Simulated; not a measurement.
**Twisted silicene bilayer, 7.34° (244 atoms): taking the cell apart**

How much energy holds the two parts of twisted silicene bilayer, 7.34° (244 atoms) together, and how does it fall off with distance?

Program: an electronic-structure code. Level of theory: Kohn-Sham DFT, PBE+D4, PAW (set soft_2), plane waves. Results are calculated unless marked as measured.

## (1) The structure

The cell holds 244 atoms: 244 Si. Its edges and angles: a = 30.148 Å, b = 30.148 Å, c = 16.170 Å, α = 90.0°, β = 90.0°, γ = 120.0°. It derives from Si (silicene). Silicene (a = 3.86 Å) under silicene (a = 3.86 Å), bilayer, commensurate cell of 61 unit cells a layer, twist 7.34 deg; facing planes 3.29 Å apart; 12 Å of vacuum; layers as built, displaced by a Gaussian of 0.01 Å. Regions: layer 1, 122 atoms (122 Si); layer 2, 122 atoms (122 Si). Vacuum lies along c.

## (2) Single point at the start

The forces at the start show how far the geometry lies from a minimum of this functional.

input.yaml reads:

```yaml
crystal:
  lattice:
    - [30.1476, 0.0, 0.0]
    - [-15.0738, 26.10859, 0.0]
    - [0.0, 0.0, 16.17]
  atoms:
    - { symbol: Si, position: [0.08777, 0.8635, 0.39789] }
    - { symbol: Si, position: [0.09327, 0.79227, 0.37144] }
    - { symbol: Si, position: [0.15347, 0.01174, 0.3994] }
    - { symbol: Si, position: [0.15864, 0.9403, 0.37024] }
    - { symbol: Si, position: [0.10355, 0.6503, 0.39853] }
    - { symbol: Si, position: [0.10956, 0.57928, 0.37143] }
    - { symbol: Si, position: [0.16995, 0.79841, 0.39871] }
    - { symbol: Si, position: [0.17478, 0.72661, 0.37104] }
    - { symbol: Si, position: [0.23507, 0.9457, 0.39818] }
    - { symbol: Si, position: [0.24051, 0.87404, 0.37121] }
    - { symbol: Si, position: [0.11984, 0.43711, 0.39861] }
    - { symbol: Si, position: [0.12625, 0.36663, 0.37099] }
    - { symbol: Si, position: [0.18621, 0.58533, 0.39878] }
    - { symbol: Si, position: [0.19136, 0.51349, 0.37217] }
    - { symbol: Si, position: [0.25123, 0.73223, 0.39813] }
    - { symbol: Si, position: [0.25717, 0.66151, 0.37151] }
    - { symbol: Si, position: [0.31756, 0.88007, 0.39839] }
    - { symbol: Si, position: [0.32253, 0.80818, 0.37186] }
    - { symbol: Si, position: [0.38298, 0.02705, 0.39801] }
    - { symbol: Si, position: [0.38757, 0.95658, 0.37176] }
    - { symbol: Si, position: [0.07048, 0.07559, 0.39707] }
    - { symbol: Si, position: [0.07637, 0.00478, 0.3701] }
    - { symbol: Si, position: [0.13693, 0.22422, 0.39845] }
    - { symbol: Si, position: [0.14219, 0.15268, 0.3699] }
    - { symbol: Si, position: [0.2022, 0.37092, 0.39828] }
    - { symbol: Si, position: [0.20785, 0.30085, 0.37069] }
    - { symbol: Si, position: [0.26745, 0.51913, 0.39818] }
    - { symbol: Si, position: [0.27292, 0.44809, 0.3703] }
    - { symbol: Si, position: [0.33235, 0.66655, 0.39826] }
    - { symbol: Si, position: [0.33898, 0.59522, 0.37144] }
    - { symbol: Si, position: [0.39864, 0.81411, 0.39719] }
    - { symbol: Si, position: [0.40377, 0.74263, 0.36954] }
    [... 206 atom lines left out ...]
    - { symbol: Si, position: [0.94595, 0.23545, 0.62922] }
    - { symbol: Si, position: [0.93907, 0.15789, 0.60262] }
    - { symbol: Si, position: [0.02677, 0.38173, 0.62974] }
    - { symbol: Si, position: [0.02144, 0.30602, 0.60093] }
    - { symbol: Si, position: [0.01154, 0.15333, 0.6292] }
    - { symbol: Si, position: [0.00545, 0.07628, 0.60276] }
kpoints:
  mp_grid: { grid: [3, 3, 1] }
hamiltonian:
  xc: pbe
  dispersion: d4
scf:
  occupations: { method: gaussian, width: 0.05 }
output:
  forces: true
```

Run with:

```sh
$ dft run input.yaml --threads 11 --pin off --max-ram 102400MiB --backend cuda --events-out ev --progress --plain --runs-dir out
```

Numbers of over 12 decimals in the logs are rounded to 6 here.

What it wrote:

```text
Engine: dft, x86_64-unknown-linux-gnu
Pseudopotentials: kind: paw
Pseudopotential: Si, paw, valence charge 4, recommended cutoff 420 eV (normal), Si.paw
[... 5 lines on functional and potentials left out ...]
GPU FFT provider: cuFFT
GPU libraries: cuBLAS 13.8.2, cuFFT 12.4.0, cuSOLVER 12.3.4
Crystal: 244 atoms, lattice volume = 12727.590 Å³
Basis set: ecut = 420 eV, 248707 PW (Γ), exchange–correlation on 432×432×240 points (8 copies of the dense FFT grid, shifted against one another)
Bands: 732, of which v1, the nominal top of the filled ones, is band 488 counted from 1 (487 counted from 0)
Symmetry: 1 space group operations
Space group: P1 (ITA 1), of the structure as read, at distance tolerance 2.3e-4 Å
k-points: 5 of 9 (time reversal used)
[... 3 lines on functional and potentials left out ...]
Initial density: superposition of atomic densities (neutral atoms: chi_scale 0, normalization atom), corrected by the library's trained network
Initial wavefunctions: pseudopotential atomic-orbital guess
GPU buffer pool allocated for 5598720 grid points (all kernels)
GPU transforms: local potential and band sums: pruned to the plane-wave sphere, on 216×216×120
GPU projectors: on the FFT box's points about the atoms, with room for 1765828 of them (8 bands a pass); a geometry past the room, sums that fail their trial, or a want of GPU memory keeps the tables, and a block in half precision can take them where they are the faster
Functional: x = pbe(κ = 0.804, μ = 0.219515), c = pbe(β = 0.066725)
SCF iter   1: F=—  HF=-155057.733671 eV  |F-HF|=—  |Δ(HF+E_count)|=         —  Δρ=1.86e-3  dr2=2.53e0  ethr=1.77e-3  ⟨swp⟩=7.0  Hψ=19188  notcnv=0  defer=637
preconditioner: auto → LDOS  [metal: Δε(μ)=0.027 eV  Ē_g=7.058 eV  σ=0.050 eV  W_gap=0.29  n_scr=1226 (ndim 8)  ℏωp=10.3 eV  f_vac=0.473  D(μ)=48.60/eV (n_scr^D=124)  β→1.0]
SCF iter   2: F=—  HF=-155058.092825 eV  |F-HF|=—  |Δ(HF+E_count)|=   3.59e-1  Δρ=1.57e-3  dr2=3.39e0  ethr=2.59e-4  ⟨swp⟩=3.0  Hψ=5749  notcnv=0  defer=1121
SCF iter   3: F=—  HF=-155057.722432 eV  |F-HF|=—  |Δ(HF+E_count)|=   3.70e-1  Δρ=4.24e-4  dr2=2.20e-1  ethr=2.59e-4  ⟨swp⟩=5.2  Hψ=4482  notcnv=0  defer=1122
SCF iter   4: F=—  HF=-155057.712070 eV  |F-HF|=—  |Δ(HF+E_count)|=   1.04e-2  Δρ=1.81e-4  dr2=3.75e-2  ethr=2.26e-5  ⟨swp⟩=2.0  Hψ=5314  notcnv=0  defer=1116
SCF iter   5: F=—  HF=-155057.706872 eV  |F-HF|=—  |Δ(HF+E_count)|=   5.20e-3  Δρ=7.57e-5  dr2=5.79e-3  ethr=3.84e-6  ⟨swp⟩=2.0  Hψ=4061  notcnv=0  defer=1113
SCF iter   6: F=—  HF=-155057.704082 eV  |F-HF|=—  |Δ(HF+E_count)|=   2.79e-3  Δρ=3.84e-5  dr2=1.20e-3  ethr=5.93e-7  ⟨swp⟩=1.8  Hψ=3926  notcnv=0  defer=1113
SCF iter   7: F=—  HF=-155057.708782 eV  |F-HF|=—  |Δ(HF+E_count)|=   4.70e-3  Δρ=2.01e-5  dr2=2.94e-4  ethr=1.23e-7  ⟨swp⟩=2.0  Hψ=4256  notcnv=0  defer=1113
SCF iter   8: F=—  HF=-155057.709642 eV  |F-HF|=—  |Δ(HF+E_count)|=   8.60e-4  Δρ=1.12e-5  dr2=7.40e-5  ethr=3.01e-8  ⟨swp⟩=2.0  Hψ=4112  notcnv=0  defer=1113
SCF iter   9: F=—  HF=-155057.707138 eV  |F-HF|=—  |Δ(HF+E_count)|=   2.50e-3  Δρ=5.21e-6  dr2=1.03e-5  ethr=7.58e-9  ⟨swp⟩=2.2  Hψ=4863  notcnv=0  defer=1113
SCF iter  10: F=—  HF=-155057.707139 eV  |F-HF|=—  |Δ(HF+E_count)|=   7.75e-7  Δρ=2.43e-6  dr2=2.11e-6  ethr=1.05e-9  ⟨swp⟩=2.0  Hψ=4790  notcnv=0  defer=1113
SCF iter  11: F=—  HF=-155057.707140 eV  |F-HF|=—  |Δ(HF+E_count)|=   1.08e-6  Δρ=1.12e-6  dr2=5.18e-7  ethr=2.17e-10  ⟨swp⟩=2.0  Hψ=4013  notcnv=0  defer=1113
SCF iter  12: F=—  HF=-155057.707141 eV  |F-HF|=—  |Δ(HF+E_count)|=   4.65e-7  Δρ=5.50e-7  dr2=1.46e-7  ethr=5.31e-11  ⟨swp⟩=2.0  Hψ=4142  notcnv=0  defer=1113
SCF iter  13: F=-155057.707141 eV  HF=-155057.707141 eV  |F-HF|=1.22e-8  |Δ(HF+E_count)|=   6.17e-8  Δρ=2.54e-7  dr2=2.68e-8  ethr=1.02e-11  ⟨swp⟩=4.0  Hψ=9709  notcnv=0
SCF 1 converged in 13 iterations: F = -155057.707141 eV  dr2 = 2.68e-8
  greatest PAW one-centre occupation: 0.651 electrons in one spin orbital (limit 2), on the Si atom at site 206 (counted from 0), in its partial waves of l = 0
SCF converged after 13 iterations
Free energy (F): -155057.707141 eV
Harris-Foulkes:  -155057.707141 eV  (|F-HF|=1.22e-8)
Internal energy: -155057.643569 eV  (E = F + TS)
E sigma→0 (E₀):  -155057.675355 eV
Entropy (-TS):   -0.063572 eV (-0.261 meV/atom)
Fermi energy:    -0.408827 eV
--- Per-component energies (eV) ---
  E_band       = -5255.984251
  E_kinetic    = 9525.441583
  E_local      = -108255.991244  (includes V_loc(G=0)·N_el)
  E_nonlocal   = 6382.299292
  E_hartree    = 49399.532253
  E_xc         = -13268.697141
  E_vxc        = -11129.027679  (∫ρ·V_xc dr)
  E_paw        = -125093.015708  (= ΣΔE_a)
  E_vpaw       = -577.771263  (= ΣTr[D̂ρ^β])
  E_aug_tail   = 0.001550  (compensation charges beyond the density's cutoff)
  E_ewald      = 26325.600257
  E_disp       = -72.814410  (pairwise vdW)
  E_smearing   = -0.063572  (= −TS)
  E_closure    = 0.000000  (closes the sum)
  Σ components = -155057.707141   (vs F -155057.707141, Δ=0.00e0)
--- Forces (eV/Å), atoms counted from 1 ---
  atom   1  Si     0.08491533     0.07631678     0.34231654
  atom   2  Si    -0.14109260     0.16017990    -0.08615330
  atom   3  Si    -0.01598586    -0.25084740     0.32148913
  atom   4  Si    -0.03077888     0.12188799    -0.04476405
  atom   5  Si     0.26273102     0.04792693     0.51353519
  atom   6  Si    -0.15400425     0.13834414    -0.09783855
  atom   7  Si     0.15449760    -0.23304927     0.49373781
  atom   8  Si    -0.13805477     0.19123710    -0.07012649
  atom   9  Si     0.11551073    -0.16884206     0.37375832
  atom  10  Si     0.08902408     0.41789162    -0.07867113
  atom  11  Si     0.03852006     0.11838205     0.52825876
  atom  12  Si    -0.22917827    -0.36415480    -0.02659883
  atom  13  Si     0.08383914    -0.14252694     0.57871051
  atom  14  Si    -0.34419579     0.12834563    -0.10858121
[...]
atom 243  Si    -0.15350761    -0.12046630    -0.01751571
  atom 244  Si    -0.12412316     0.21532642    -0.40004136
  max |Σ_I F_I| component: 1.87e-5 eV/Å
```

The job ended after 31 s (1 × NVIDIA H100 80GB HBM3 with 11 threads of AMD EPYC 7R13 (Zen 3), shared host; peak memory 3.3 GiB).

Reading the cycles: dr2 is the Hartree energy of the density residual (eV), the measure of convergence; HF is the Harris–Foulkes estimate of the energy, which meets the free energy F at convergence.

The program notes that it cut back its plan to fit the GPU's memory.

The r.m.s. force at the start is 0.24 eV/Å.

## (3) Relaxation

With the cell held, the atoms are moved downhill towards a nearby minimum.

input.yaml reads:

```yaml
crystal:
  lattice:
    - [30.1476, 0.0, 0.0]
    - [-15.0738, 26.10859, 0.0]
    - [0.0, 0.0, 16.17]
  atoms:
    [... the 244 atom lines of step 2 ...]
kpoints:
  mp_grid: { grid: [3, 3, 1] }
hamiltonian:
  xc: pbe
  dispersion: d4
scf:
  occupations: { method: gaussian, width: 0.05 }
output:
  forces: true
relax:
  f_tol: 0.05
  max_steps: 120
```

What it wrote:

```text
[...]
Pseudopotentials: kind: paw
Pseudopotential: Si, paw, valence charge 4, recommended cutoff 420 eV (normal), Si.paw
[... 5 lines on functional and potentials left out ...]
GPU FFT provider: cuFFT
GPU libraries: cuBLAS 13.8.2, cuFFT 12.4.0, cuSOLVER 12.3.4
Crystal: 244 atoms, lattice volume = 12727.590 Å³
Basis set: ecut = 420 eV, 248707 PW (Γ), exchange–correlation on 432×432×240 points (8 copies of the dense FFT grid, shifted against one another)
Bands: 732, of which v1, the nominal top of the filled ones, is band 488 counted from 1 (487 counted from 0)
Symmetry: 1 space group operations
Space group: P1 (ITA 1), of the structure as read, at distance tolerance 2.3e-4 Å
k-points: 5 of 9 (time reversal used)
[... 3 lines on functional and potentials left out ...]
Initial density: superposition of atomic densities (neutral atoms: chi_scale 0, normalization atom), corrected by the library's trained network
Initial wavefunctions: pseudopotential atomic-orbital guess
GPU buffer pool allocated for 5598720 grid points (all kernels)
GPU transforms: local potential and band sums: pruned to the plane-wave sphere, on 216×216×120
GPU projectors: on the FFT box's points about the atoms, with room for 1765828 of them (8 bands a pass); a geometry past the room, sums that fail their trial, or a want of GPU memory keeps the tables, and a block in half precision can take them where they are the faster
[...]
SCF iter   1: F=—  HF=-155057.733672 eV  |F-HF|=—  |Δ(HF+E_count)|=         —  Δρ=1.86e-3  dr2=2.53e0  ethr=1.77e-3  ⟨swp⟩=7.0  Hψ=19188  notcnv=0  defer=637
preconditioner: auto → LDOS  [metal: Δε(μ)=0.027 eV  Ē_g=7.058 eV  σ=0.050 eV  W_gap=0.29  n_scr=1226 (ndim 8)  ℏωp=10.3 eV  f_vac=0.473  D(μ)=48.60/eV (n_scr^D=124)  β→1.0]
[...]
SCF iter   8: F=—  HF=-155057.707136 eV  |F-HF|=—  |Δ(HF+E_count)|=   1.12e-6  Δρ=1.11e-5  dr2=7.25e-5  ethr=3.05e-8  ⟨swp⟩=2.0  Hψ=4206  notcnv=0  defer=1113
SCF iter   9: F=-155057.707134 eV  HF=-155057.707138 eV  |F-HF|=4.20e-6  |Δ(HF+E_count)|=   1.94e-6  Δρ=5.22e-6  dr2=1.06e-5  ethr=6.40e-9  ⟨swp⟩=4.0  Hψ=9616  notcnv=0
SCF 1 converged in 9 iterations: F = -155057.707134 eV  dr2 = 1.06e-5
[...]
relax step   1: F+E_penalty+E_count = -155057.70713409 eV  Δ(F+E_penalty+E_count) = +0.000e0 eV  max|allowed force component| = 6.579e-1 eV/Å  Δτ_max = 0.0000 Å  (9 SCF iters, dr2 threshold 6.25e-5 eV, accepted)
[... from here on, the SCF cycles and remarks between the steps are left out, and one step in 5 is shown ...]
relax step   2: F+E_penalty+E_count = -155064.61856773 eV  Δ(F+E_penalty+E_count) = -6.911e0 eV  max|allowed force component| = 6.024e-1 eV/Å  Δτ_max = 0.1943 Å  (8 SCF iters, dr2 threshold 2.71e-5 eV, accepted)
[...]
relax step  15: F+E_penalty+E_count = -155078.42462751 eV  Δ(F+E_penalty+E_count) = -5.393e-1 eV  max|allowed force component| = 2.828e-1 eV/Å  Δτ_max = 0.0975 Å  (14 SCF iters, accepted)
relax step  20: F+E_penalty+E_count = -155079.64225524 eV  Δ(F+E_penalty+E_count) = -2.993e-1 eV  max|allowed force component| = 3.266e-1 eV/Å  Δτ_max = 0.2000 Å  (8 SCF iters, dr2 threshold 1.00e-4 eV, accepted)
relax step  25: F+E_penalty+E_count = -155080.86787086 eV  Δ(F+E_penalty+E_count) = -4.487e-1 eV  max|allowed force component| = 6.554e-1 eV/Å  Δτ_max = 0.2000 Å  (9 SCF iters, dr2 threshold 1.00e-4 eV, accepted)
relax step  30: F+E_penalty+E_count = -155081.53189253 eV  Δ(F+E_penalty+E_count) = -1.435e-1 eV  max|allowed force component| = 5.579e-1 eV/Å  Δτ_max = 0.1000 Å  (9 SCF iters, dr2 threshold 8.48e-6 eV, accepted)
relax step  35: F+E_penalty+E_count = -155082.27463108 eV  Δ(F+E_penalty+E_count) = -1.618e-1 eV  max|allowed force component| = 9.063e-1 eV/Å  Δτ_max = 0.1953 Å  (8 SCF iters, dr2 threshold 1.00e-4 eV, accepted)
relax step  40: F+E_penalty+E_count = -155083.16829782 eV  Δ(F+E_penalty+E_count) = -1.862e-1 eV  max|allowed force component| = 6.545e-1 eV/Å  Δτ_max = 0.1944 Å  (8 SCF iters, dr2 threshold 1.00e-4 eV, accepted)
relax step  45: F+E_penalty+E_count = -155084.82687845 eV  Δ(F+E_penalty+E_count) = -5.373e-1 eV  max|allowed force component| = 5.997e-1 eV/Å  Δτ_max = 0.2000 Å  (8 SCF iters, dr2 threshold 1.00e-4 eV, accepted)
relax step  50: F+E_penalty+E_count = -155086.18632530 eV  Δ(F+E_penalty+E_count) = -1.066e-2 eV  max|allowed force component| = 1.021e0 eV/Å  Δτ_max = 0.1110 Å  (8 SCF iters, dr2 threshold 1.00e-4 eV, accepted)
relax step  52: F+E_penalty+E_count = -155086.97400272 eV  Δ(F+E_penalty+E_count) = -3.130e-1 eV  max|allowed force component| = 4.957e-1 eV/Å  Δτ_max = 0.1105 Å  (8 SCF iters, dr2 threshold 1.00e-4 eV, accepted)
GPU FFT provider: cuFFT
GPU libraries: cuBLAS 13.8.2, cuFFT 12.4.0, cuSOLVER 12.3.4
GPU buffer pool allocated for 5598720 grid points (all kernels)
GPU transforms: local potential and band sums: pruned to the plane-wave sphere, on 216×216×120
GPU projectors: on the FFT box's points about the atoms, with room for 1765828 of them (8 bands a pass); a geometry past the room, sums that fail their trial, or a want of GPU memory keeps the tables, and a block in half precision can take them where they are the faster
[...]
Step cancelled. What follows is not a result of the run: it is the report of the last solve that finished, which converged after 8 SCF iterations.
Free energy (F): -155086.974003 eV
Harris-Foulkes:  -155086.974022 eV  (|F-HF|=1.91e-5)
Internal energy: -155086.918799 eV  (E = F + TS)
E sigma→0 (E₀):  -155086.946401 eV
Entropy (-TS):   -0.055204 eV (-0.226 meV/atom)
Fermi energy:    -0.429026 eV
--- Per-component energies (eV) ---
[...]
Σ components = -155086.974003   (vs F -155086.974003, Δ=0.00e0)
--- Forces (eV/Å), atoms counted from 1 ---
  atom   1  Si    -0.05707747    -0.06045588    -0.00023390
  atom   2  Si     0.07348338     0.11017829     0.10987262
  atom   3  Si    -0.12148199    -0.06091831     0.02765717
  atom   4  Si     0.07746293     0.10285056    -0.02770810
[...]
atom 244  Si     0.09969863     0.02735000    -0.14117078
  max |Σ_I F_I| component: 2.09e-3 eV/Å
End of that report.
Error: SIGTERM received: cancelled by the caller after 2 completed SCF iterations
```

Run time: 19 min. Hardware: 1 × NVIDIA H100 80GB HBM3 with 11 threads; peak memory 4.2 GiB.

The relaxation was stopped at its limit after 52 steps, 29.3 eV below its start, with a largest force component of 0.50 eV/Å.

(Continued in part 2 of 3.)

[Logs are printed without paths, hosts, clocks, repeated set-up lines and the standing remarks that a program may print on its own settings, such as how far it seeks lower states.]

[Hosts, paths, dates, database ids (printed as entryN), source tags and the programs' standing remarks are cut or masked in the printed files.]
